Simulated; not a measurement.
**CdPb in the L11 ordering: lattice stability ahead of a resistivity run**

Question: is the lattice of CdPb in the L11 ordering stable, and if so, what are its coupling constant and resistivity?

Program: an electronic-structure code. Level of theory: DFT PBE, scalar-relativistic, plane waves, PAW. Results are calculated unless marked as measured.

The structure was built from a prototype and need not be the compound's stable phase.

**1. The starting structure**

It takes space group R-3m (No. 166, trigonal). The conventional cell has a = 3.324 Å, b = 3.324 Å, c = 16.284 Å, α = 90.00°, β = 90.00°, γ = 120.00°. Nearest to Cd lie 6 Pb at 3.32 Å and 6 Cd at 3.32 Å. Nearest to Pb lie 6 Cd at 3.32 Å and 6 Pb at 3.32 Å. Farther neighbours are not listed.

Coordinates:

```cif
data_structure
_symmetry_space_group_name_H-M 'P 1'
_symmetry_Int_Tables_number 1
_cell_length_a 5.7571
_cell_length_b 5.7571
_cell_length_c 5.7571
_cell_angle_alpha 33.557
_cell_angle_beta 33.557
_cell_angle_gamma 33.557
_cell_volume 51.93
loop_
_atom_site_label
_atom_site_type_symbol
_atom_site_fract_x
_atom_site_fract_y
_atom_site_fract_z
_atom_site_occupancy
Cd1 Cd 0.00000 0.00000 0.00000 1
Pb2 Pb 0.50000 0.50000 0.50000 1
```

**2. Relaxation**

Lattice constant and positions set the bands and the force constants, so the cell is relaxed first.

Input file input.yaml:

```yaml
crystal:
  lattice:
    - [4.70067, 2.35033, 2.35033]
    - [2.35033, 4.70067, 2.35033]
    - [2.35033, 2.35033, 4.70067]
  atoms:
    - { symbol: Cd, position: [0.0, 0.0, 0.0] }
    - { symbol: Pb, position: [0.5, 0.5, 0.5] }
kpoints:
  mp_grid: { grid: [12, 12, 12] }
hamiltonian:
  xc: pbe
scf:
  occupations: { method: gaussian, width: 0.1 }
output:
  forces: true
  stress: true
  eigenvalues: true
relax:
  adjacent_minimum: "off"
  f_tol: 0.005
  max_steps: 80
  cell: { stress_tol: 0.05 }
```

On the command line:

```sh
$ dft run input.yaml --threads 4 --pin off --max-ram 8192MiB --backend cpu --events-out ev --progress --plain --runs-dir out
```

Numbers of over 12 decimals in the logs are rounded to 6 here.

The log of the run:

```text
basis.fft_grid_basis auto: the FFT boxes are laid along the combinations [[1, 0, -1], [0, 1, -1], [0, 0, 1]] of the cell's own vectors, 3.324, 3.324 and 5.757 Å long. The dense box has 24×24×40 points. Along the cell's own vectors, as sized, it would have 40×40×40, 2.78 times as many. Of the 12 symmetry operations that the crystal satisfies within crystal.symmetry.tolerance (time reversal apart; of a slab, those that [...]
Engine: dft, aarch64-unknown-linux-gnu
Pseudopotentials: kind: paw
Pseudopotential: Cd, paw, valence charge 20, recommended cutoff 420 eV (normal), Cd.paw
Pseudopotential: Pb, paw, valence charge 14, recommended cutoff 420 eV (normal), Pb.paw
Functional definition: PBE
  parameter kappa = 0.804
  parameter beta = 0.066725
  exchange = pbe_x(kappa = kappa, mu = beta*pi^2/3)
  correlation = pbe_c(beta = beta)
Crystal: 2 atoms, lattice volume = 51.934 Å³
Basis set: ecut = 420 eV, 1033 PW (Γ), FFT grids on a1−a3, a2−a3, a3, exchange–correlation on 48×48×80 points (8 copies of the dense FFT grid, shifted against one another)
Bands: 21, of which v1, the nominal top of the filled ones, is band 17 counted from 1 (16 counted from 0)
Symmetry: 12 space group operations
Space group: R-3m (ITA 166), of the structure as read, at distance tolerance 3.7e-5 Å
k-points: 189 of 1728
Non-local potential: Cd, projectors of the file, l = 0: 3, l = 1: 2, l = 2: 2, l = 3: 1
Non-local potential: Pb, projectors of the file, l = 0: 2, l = 1: 2, l = 2: 2, l = 3: 2
PAW form: soft (Blöchl's): semilocal exchange-correlation on the pseudo side does not see the compensation charge
PAW one-centre angular grid: Cd, 590 points (default); XC on 64 Gauss nodes
PAW one-centre angular grid: Pb, 590 points (default); XC on 64 Gauss nodes
Initial density: superposition of atomic densities (neutral atoms: chi_scale 0, normalization atom), corrected by the library's trained network
Initial wavefunctions: pseudopotential atomic-orbital guess
Functional: x = pbe(κ = 0.804, μ = 0.219515), c = pbe(β = 0.066725)
SCF iter   1: F=—  HF=-20160.687611 eV  |F-HF|=—  |Δ(HF+E_count)|=         —  Δρ=9.86e-4  dr2=1.95e-3  ethr=1.77e-3  ⟨swp⟩=5.6  Hψ=16623  notcnv=0
preconditioner: auto → Kerker (q_TF=auto, 2.542 Å⁻¹)  [metal: Δε(μ)=0.026 eV  Ē_g=15.001 eV  σ=0.100 eV  W_gap=0.14  n_scr=16 (ndim 8)  ℏωp=26.3 eV  f_vac=0.000  D(μ)=0.98/eV (n_scr^D=2)]
SCF iter   2: F=—  HF=-20160.688095 eV  |F-HF|=—  |Δ(HF+E_count)|=   4.84e-4  Δρ=6.95e-4  dr2=1.10e-3  ethr=5.73e-6  ⟨swp⟩=2.6  Hψ=7527  notcnv=0
SCF iter   3: F=—  HF=-20160.687868 eV  |F-HF|=—  |Δ(HF+E_count)|=   2.27e-4  Δρ=1.62e-4  dr2=3.74e-5  ethr=3.25e-6  ⟨swp⟩=1.9  Hψ=4266  notcnv=0
SCF iter   4: F=—  HF=-20160.687880 eV  |F-HF|=—  |Δ(HF+E_count)|=   1.18e-5  Δρ=7.61e-5  dr2=2.28e-6  ethr=1.10e-7  ⟨swp⟩=2.8  Hψ=6056  notcnv=0
SCF iter   5: F=—  HF=-20160.687880 eV  |F-HF|=—  |Δ(HF+E_count)|=   6.82e-7  Δρ=2.13e-5  dr2=2.38e-7  ethr=6.72e-9  ⟨swp⟩=2.2  Hψ=6053  notcnv=0
SCF iter   6: F=-20160.687880 eV  HF=-20160.687880 eV  |F-HF|=4.86e-9  |Δ(HF+E_count)|=   3.88e-9  Δρ=7.50e-6  dr2=3.03e-8  ethr=2.94e-10  ⟨swp⟩=6.0  Hψ=16618  notcnv=0
SCF 1 converged in 6 iterations: F = -20160.687880 eV  dr2 = 3.03e-8
  greatest PAW one-centre occupation: 1.000 electrons in one spin orbital (limit 2), on the Cd atom at site 0 (counted from 0), in its partial waves of l = 0
relax step   1: F+E_penalty+E_count = -20160.68788031 eV  Δ(F+E_penalty+E_count) = +0.000e0 eV  max|allowed force component| = 6.995e-29 eV/Å  Δτ_max = 0.0000 Å  P = +3.934 GPa  Ω = 51.934 Å³  (6 SCF iters, dr2 threshold 1.00e-7 eV, accepted)
Crystal: 2 atoms, lattice volume = 56.888 Å³
Basis set: ecut = 420 eV, 1105 PW (Γ), FFT grids on a1−a3, a2−a3, a3, exchange–correlation on 48×48×80 points (8 copies of the dense FFT grid, shifted against one another)
Initial density: handed on by an earlier stage of this run
Initial wavefunctions: those handed on with the density
iter 1 solved again at ethr=2.08e-5 eV; its pass at ethr=3.10e-3 eV (dr2=7.06e-3 eV) is discarded
SCF iter   1: F=—  HF=-20160.744829 eV  |F-HF|=—  |Δ(HF+E_count)|=         —  Δρ=2.07e-3  dr2=8.06e-3  ethr=2.08e-5  ⟨swp⟩=2.7  Hψ=24014  notcnv=0
preconditioner: auto → Kerker (q_TF=auto, 2.504 Å⁻¹)  [metal: Δε(μ)=0.003 eV  Ē_g=14.641 eV  σ=0.100 eV  W_gap=0.02  n_scr=16 (ndim 8)  ℏωp=25.1 eV  f_vac=0.000  D(μ)=0.82/eV (n_scr^D=2)]
SCF iter   2: F=—  HF=-20160.743566 eV  |F-HF|=—  |Δ(HF+E_count)|=   1.26e-3  Δρ=1.32e-3  dr2=3.87e-3  ethr=2.08e-5  ⟨swp⟩=1.0  Hψ=3969  notcnv=0
SCF iter   3: F=—  HF=-20160.742596 eV  |F-HF|=—  |Δ(HF+E_count)|=   9.70e-4  Δρ=3.19e-4  dr2=2.59e-4  ethr=1.14e-5  ⟨swp⟩=1.8  Hψ=4269  notcnv=0
SCF iter   4: F=—  HF=-20160.742530 eV  |F-HF|=—  |Δ(HF+E_count)|=   6.68e-5  Δρ=1.52e-4  dr2=1.55e-5  ethr=7.63e-7  ⟨swp⟩=2.0  Hψ=4656  notcnv=0
SCF iter   5: F=—  HF=-20160.742522 eV  |F-HF|=—  |Δ(HF+E_count)|=   7.23e-6  Δρ=7.58e-5  dr2=3.30e-6  ethr=4.57e-8  ⟨swp⟩=2.0  Hψ=6889  notcnv=0
SCF iter   6: F=-20160.742521 eV  HF=-20160.742521 eV  |F-HF|=1.51e-8  |Δ(HF+E_count)|=   9.78e-7  Δρ=1.73e-5  dr2=1.36e-7  ethr=5.88e-10  ⟨swp⟩=4.4  Hψ=19669  notcnv=0
SCF 2 converged in 6 iterations: F = -20160.742521 eV  dr2 = 1.36e-7
relax step   2: F+E_penalty+E_count = -20160.74252136 eV  Δ(F+E_penalty+E_count) = -5.464e-2 eV  max|allowed force component| = 6.921e-28 eV/Å  Δτ_max = 0.0000 Å  P = -0.253 GPa  Ω = 56.888 Å³  energy of the carried Pulay correction = -1.154e-3 eV  (6 SCF iters, dr2 threshold 2.00e-7 eV, accepted)
Crystal: 2 atoms, lattice volume = 56.660 Å³
iter 1 solved again at ethr=1.42e-7 eV; its pass at ethr=3.10e-3 eV (dr2=4.81e-5 eV) is discarded
SCF iter   1: F=—  HF=-20160.745194 eV  |F-HF|=—  |Δ(HF+E_count)|=         —  Δρ=2.47e-4  dr2=4.12e-5  ethr=1.42e-7  ⟨swp⟩=2.7  Hψ=24817  notcnv=0
preconditioner: auto → Kerker (q_TF=auto, 2.506 Å⁻¹)  [metal: Δε(μ)=0.029 eV  Ē_g=14.620 eV  σ=0.100 eV  W_gap=0.16  n_scr=16 (ndim 8)  ℏωp=25.2 eV  f_vac=0.000  D(μ)=0.73/eV (n_scr^D=2)]
SCF iter   2: F=—  HF=-20160.745199 eV  |F-HF|=—  |Δ(HF+E_count)|=   4.59e-6  Δρ=1.64e-4  dr2=2.01e-5  ethr=1.21e-7  ⟨swp⟩=1.0  Hψ=3969  notcnv=0
SCF iter   3: F=—  HF=-20160.745197 eV  |F-HF|=—  |Δ(HF+E_count)|=   2.48e-6  Δρ=3.11e-5  dr2=7.29e-7  ethr=5.90e-8  ⟨swp⟩=2.5  Hψ=5995  notcnv=0
SCF iter   4: F=-20160.745197 eV  HF=-20160.745197 eV  |F-HF|=1.31e-9  |Δ(HF+E_count)|=   4.51e-9  Δρ=1.32e-5  dr2=7.63e-8  ethr=5.88e-10  ⟨swp⟩=6.1  Hψ=17067  notcnv=0
SCF 3 converged in 4 iterations: F = -20160.745197 eV  dr2 = 7.63e-8
relax step   3: F+E_penalty+E_count = -20160.74519653 eV  Δ(F+E_penalty+E_count) = -2.675e-3 eV  max|allowed force component| = 1.241e-28 eV/Å  Δτ_max = 0.0000 Å  P = -0.139 GPa  Ω = 56.660 Å³  energy of the carried Pulay correction = -1.105e-3 eV  (4 SCF iters, dr2 threshold 2.00e-7 eV, accepted)
[...]
relax step   4: F+E_penalty+E_count = -20160.75248272 eV  Δ(F+E_penalty+E_count) = -7.286e-3 eV  max|allowed force component| = 1.499e-27 eV/Å  Δτ_max = 0.0000 Å  P = +0.510 GPa  Ω = 55.832 Å³  energy of the carried Pulay correction = -9.207e-4 eV  (6 SCF iters, dr2 threshold 2.00e-7 eV, accepted)
[...]
relax step   5: F+E_penalty+E_count = -20160.75435727 eV  Δ(F+E_penalty+E_count) = -1.875e-3 eV  max|allowed force component| = 1.388e-28 eV/Å  Δτ_max = 0.0000 Å  P = +0.379 GPa  Ω = 56.171 Å³  energy of the carried Pulay correction = -9.953e-4 eV  (5 SCF iters, dr2 threshold 2.00e-7 eV, accepted)
[...]
relax step   6: F+E_penalty+E_count = -20160.75499797 eV  Δ(F+E_penalty+E_count) = -6.407e-4 eV  max|allowed force component| = 2.714e-28 eV/Å  Δτ_max = 0.0000 Å  P = +0.034 GPa  Ω = 56.712 Å³  energy of the carried Pulay correction = -1.113e-3 eV  (5 SCF iters, dr2 threshold 2.00e-7 eV, accepted)
[...]
relax step   7: F+E_penalty+E_count = -20160.75599001 eV  Δ(F+E_penalty+E_count) = -9.920e-4 eV  max|allowed force component| = 6.143e-28 eV/Å  Δτ_max = 0.0000 Å  P = +0.040 GPa  Ω = 56.712 Å³  stress off target by 5.57e-2 GPa  SCF on the basis re-selected at this cell (its energy is not comparable with the rows above)  (7 SCF iters)
[...]
relax step   8: F+E_penalty+E_count = -20160.75599751 eV  Δ(F+E_penalty+E_count) = -7.501e-6 eV  max|allowed force component| = 5.385e-28 eV/Å  Δτ_max = 0.0000 Å  P = +0.008 GPa  Ω = 56.801 Å³  energy of the carried Pulay correction = -2.223e-5 eV  (5 SCF iters, dr2 threshold 7.76e-9 eV, accepted)
iter 1 solved again at ethr=2.05e-8 eV; its pass at ethr=3.10e-3 eV (dr2=6.97e-6 eV) is discarded
SCF iter   1: F=—  HF=-20160.756026 eV  |F-HF|=—  |Δ(HF+E_count)|=         —  Δρ=1.27e-5  dr2=1.38e-8  ethr=2.05e-8  ⟨swp⟩=3.9  Hψ=27902  notcnv=0
preconditioner: auto → Kerker (q_TF=auto, 2.505 Å⁻¹)  [metal: Δε(μ)=0.026 eV  Ē_g=14.622 eV  σ=0.100 eV  W_gap=0.14  n_scr=16 (ndim 8)  ℏωp=25.1 eV  f_vac=0.000  D(μ)=0.82/eV (n_scr^D=2)]
SCF iter   2: F=—  HF=-20160.756020 eV  |F-HF|=—  |Δ(HF+E_count)|=   6.31e-6  Δρ=6.43e-6  dr2=4.98e-9  ethr=4.05e-11  ⟨swp⟩=2.0  Hψ=7097  notcnv=0
SCF iter   3: F=—  HF=-20160.756020 eV  |F-HF|=—  |Δ(HF+E_count)|=   1.15e-7  Δρ=1.16e-6  dr2=9.66e-10  ethr=1.46e-11  ⟨swp⟩=2.7  Hψ=6101  notcnv=0
SCF iter   4: F=—  HF=-20160.756020 eV  |F-HF|=—  |Δ(HF+E_count)|=  6.80e-10  Δρ=4.38e-7  dr2=2.07e-10  ethr=2.84e-12  ⟨swp⟩=2.0  Hψ=4394  notcnv=0
SCF iter   5: F=-20160.756020 eV  HF=-20160.756020 eV  |F-HF|=0.00e0  |Δ(HF+E_count)|=  2.29e-10  Δρ=6.77e-8  dr2=9.88e-12  ethr=1.00e-12  ⟨swp⟩=5.4  Hψ=19825  notcnv=0
SCF 9 converged in 5 iterations: F = -20160.756020 eV  dr2 = 9.88e-12
relax step   9: F+E_penalty+E_count = -20160.75601983 eV  Δ(F+E_penalty+E_count) = -2.231e-5 eV  max|allowed force component| = 5.427e-28 eV/Å  Δτ_max = 0.0000 Å  P = +0.008 GPa  Ω = 56.801 Å³  stress off target by 2.19e-2 GPa  SCF on the basis re-selected at this cell (its energy is not comparable with the rows above)  (5 SCF iters)
basis re-selected at this cell: Δ(F+E_penalty+E_count) = -2.231e-5 eV, ΔP = -0.000 GPa vs the last step (what re-selecting the basis moved, of the pressure what is left beyond the Pulay correction that the steps carried, after the strain that the cell walked since its last selection, with what the two solves' SCF thresholds leave and, on support functions, any second-order correction that the steps lacked; it is no m [...]
SCF converged after 5 iterations
Free energy (F): -20160.756020 eV
Harris-Foulkes:  -20160.756020 eV  (|F-HF|=0.00e0)
Internal energy: -20160.751897 eV  (E = F + TS)
E sigma→0 (E₀):  -20160.753958 eV
Entropy (-TS):   -0.004123 eV (-2.062 meV/atom)
Fermi energy:    10.989537 eV
--- Per-component energies (eV) ---
  E_band       = -494.318816
  E_kinetic    = 793.377216
  E_local      = -4481.319038  (includes V_loc(G=0)·N_el)
  E_nonlocal   = 381.811766
  E_hartree    = 2019.956021
  E_xc         = -397.197438
  E_vxc        = -353.682584  (∫ρ·V_xc dr)
  E_paw        = -14488.343508  (= ΣΔE_a)
  E_vpaw       = -874.418351  (= ΣTr[D̂ρ^β])
  E_aug_tail   = 0.000066  (compensation charges beyond the density's cutoff)
  E_ewald      = -3989.036981
  E_smearing   = -0.004123  (= −TS)
  E_closure    = 0.000000  (closes the sum)
  Σ components = -20160.756020   (vs F -20160.756020, Δ=0.00e0)
--- Forces (eV/Å), atoms counted from 1 ---
  atom   1  Cd     0.00000000     0.00000000     0.00000000
  atom   2  Pb     0.00000000    -0.00000000     0.00000000
  max |Σ_I F_I| component: 1.07e-27 eV/Å
--- Stress (GPa, compression-positive) ---
        0.007636       0.007141       0.007141
        0.007141       0.007636       0.007141
        0.007141       0.007141       0.007636
  P = ⅓ Tr σ = 0.0076 GPa (0.076 kbar)
--- Band table (eV; the first three rows and the last of 189) ---
  k-point 0: bands = [... 13 lower, 2.5538, 2.5538, 8.3165, 8.4422, 16.7179, 16.7179, 20.4282, 20.7413]
  k-point 1: bands = [... 13 lower, 2.5307, 2.5485, 8.1372, 8.8557, 15.6374, 16.4867, 19.6771, 19.8609]
  k-point 2: bands = [... 13 lower, 2.4758, 2.5348, 8.1172, 9.5562, 13.6950, 15.9510, 17.7946, 19.0151]
  k-point 188: bands = [... 13 lower, 2.5382, 2.5382, 4.7381, 16.0508, 16.2274, 17.0289, 17.0289, 19.8754]
--- Relaxed structure (7 steps of the walk, 7 accepted, 2 SCFs on fresh bases) ---
  F+E_penalty+E_count = -20160.75601983 eV   max|allowed force component| = 5.427e-28 eV/Å   (the final SCF, on the basis selected at the relaxed cell)
  cell:  # Å, volume = 56.8010 Å³
    - [4.643361, 2.112597, 2.112597]
    - [2.112597, 4.643361, 2.112597]
    - [2.112597, 2.112597, 4.643361]
  atoms:
    - { symbol: Cd, position: [0, 0, 0] }
    - { symbol: Pb, position: [0.500000, 0.500000, 0.5] }
```

Elapsed: 19 s, on 4 threads of Arm Neoverse V2, shared host; peak memory 0.5 GiB; 73 s of CPU time.

Relaxation path:

| step | energy less that of the first step (eV) | largest force component (eV/Å) | pressure (GPa) | volume (Å³) |
| --- | --- | --- | --- | --- |
| 1 | 0.0000 | 0.0000 | 3.93 | 51.93 |
| 2 | -0.0546 | 0.0000 | -0.25 | 56.89 |
| 3 | -0.0573 | 0.0000 | -0.14 | 56.66 |
| 4 | -0.0646 | 0.0000 | 0.51 | 55.83 |
| 5 | -0.0665 | 0.0000 | 0.38 | 56.17 |
| 6 | -0.0671 | 0.0000 | 0.03 | 56.71 |
| 7* | -0.0681 | 0.0000 | 0.04 | 56.71 |
| 8 | -0.0681 | 0.0000 | 0.01 | 56.80 |
| 9* | -0.0681 | 0.0000 | 0.01 | 56.80 |

Relaxation steps marked * repeat the geometry before them on a plane-wave basis chosen anew for their cell, so energy and pressure can jump there.

Forces are held to the 12 operations that the run works with; a distortion that breaks them can't arise in this run.

| conventional cell, symmetrised | before | after | change |
| --- | --- | --- | --- |
| a (Å) | 3.324 | 3.579 | +7.7 % |
| b (Å) | 3.324 | 3.579 | +7.7 % |
| c (Å) | 16.284 | 15.361 | -5.7 % |
| volume (Å³/atom) | 25.97 | 28.40 | +9.4 % |

The relaxed structure:

```cif
data_structure
_symmetry_space_group_name_H-M 'P 1'
_symmetry_Int_Tables_number 1
_cell_length_a 5.5215
_cell_length_b 5.5215
_cell_length_c 5.5215
_cell_angle_alpha 37.822
_cell_angle_beta 37.822
_cell_angle_gamma 37.822
_cell_volume 56.80
loop_
_atom_site_label
_atom_site_type_symbol
_atom_site_fract_x
_atom_site_fract_y
_atom_site_fract_z
_atom_site_occupancy
Cd1 Cd 0.00000 0.00000 0.00000 1
Pb2 Pb 0.50000 0.50000 0.50000 1
```

Numbers from this step:

| Quantity | Value |
| --- | --- |
| pressure | 0.007636 GPa |
| volume per atom | 28.40 Å³ |
| metallic on mesh | yes |
| gap on the k-mesh | 0 eV |

The largest force is now zero by symmetry and the largest stress component 0.0076 GPa.

**3. Relaxing cell and atoms**

The relaxation is repeated from the new cell as a check.

input.yaml, the sections that differ from step 2:

```yaml
crystal:
  lattice:
    - [4.6433611424, 2.1125965148, 2.1125965148]
    - [2.1125965148, 4.6433611424, 2.1125965148]
    - [2.1125965148, 2.1125965148, 4.6433611424]
  atoms:
    - { symbol: Cd, position: [0.0, 0.0, 0.0] }
    - { symbol: Pb, position: [0.5, 0.5, 0.5] }
kpoints:
  mp_grid: { grid: [9, 9, 9] }
# hamiltonian, scf, output, relax: as in step 2
```

The log of the run:

```text
[the first part of the log is left out]
  E_hartree    = 2023.087912
  E_xc         = -397.196726
  E_vxc        = -353.677464  (∫ρ·V_xc dr)
  E_paw        = -14488.321945  (= ΣΔE_a)
  E_vpaw       = -874.382317  (= ΣTr[D̂ρ^β])
  E_aug_tail   = 0.000066  (compensation charges beyond the density's cutoff)
  E_ewald      = -3983.862811
  E_smearing   = -0.004482  (= −TS)
  E_closure    = -0.000000  (closes the sum)
  Σ components = -20160.753457   (vs F -20160.753457, Δ=0.00e0)
[...]
--- Stress (GPa, compression-positive) ---
        0.004498      -0.001675      -0.001675
       -0.001675       0.004498      -0.001675
       -0.001675      -0.001675       0.004498
  P = ⅓ Tr σ = 0.0045 GPa (0.045 kbar)
--- Band table (eV; the first three rows and the last of 85) ---
[...]
--- Relaxed structure (5 steps of the walk, 4 accepted, 1 SCFs on fresh bases) ---
[...]
cell:  # Å, volume = 56.9796 Å³
    - [4.618655, 2.067266, 2.067266]
    - [2.067266, 4.618655, 2.067266]
    - [2.067266, 2.067266, 4.618655]
  atoms:
    - { symbol: Cd, position: [0, 0, 0] }
    - { symbol: Pb, position: [0.500000, 0.500000, 0.5] }
```

Wall time 6.5 s (4 threads); peak memory 0.43 GiB; 24 s of CPU time.

The steps of the relaxation:

| step | energy less that of the first step (eV) | largest force component (eV/Å) | pressure (GPa) | volume (Å³) |
| --- | --- | --- | --- | --- |
| 1 | 0.0000 | 0.0000 | 0.05 | 56.80 |
| 2 | -0.0006 | 0.0000 | 0.02 | 56.87 |
| 3 | -0.0012 | 0.0000 | 0.05 | 56.91 |
| 4 | -0.0011 | 0.0000 | -0.06 | 57.08 |
| 5 | -0.0012 | 0.0000 | 0.01 | 56.98 |
| 6 | -0.0012 | 0.0000 | 0.00 | 56.98 |

The log counts 1 steps on a newly chosen plane-wave basis, not all of them marked here; energy and pressure can jump at such steps. Relaxation step 4 was tried and not accepted.

| conventional cell, symmetrised | before | after | change |
| --- | --- | --- | --- |
| a (Å) | 3.579 | 3.608 | +0.8 % |
| b (Å) | 3.579 | 3.608 | +0.8 % |
| c (Å) | 15.361 | 15.161 | -1.3 % |
| volume (Å³/atom) | 28.40 | 28.49 | +0.3 % |

Final coordinates:

```xyz
2
Lattice="4.6187 2.0673 2.0673 2.0673 4.6187 2.0673 2.0673 2.0673 4.6187" Properties=species:S:1:pos:R:3 pbc="T T T"
Cd    0.0000    0.0000    0.0000
Pb    4.3766    4.3766    4.3766
```

This step gave:

- pressure: 0.004498 GPa
- volume per atom: 28.49 Å³

The largest force is now zero by symmetry and the largest stress component 0.0045 GPa.

(Continued in part 2 of 3.)

[Logs are printed without paths, hosts, clocks, repeated set-up lines and the standing remarks that a program may print on its own settings, such as how far it seeks lower states.]

[Hosts, paths, dates, database ids (printed as entryN), source tags and the programs' standing remarks are cut or masked in the printed files.]
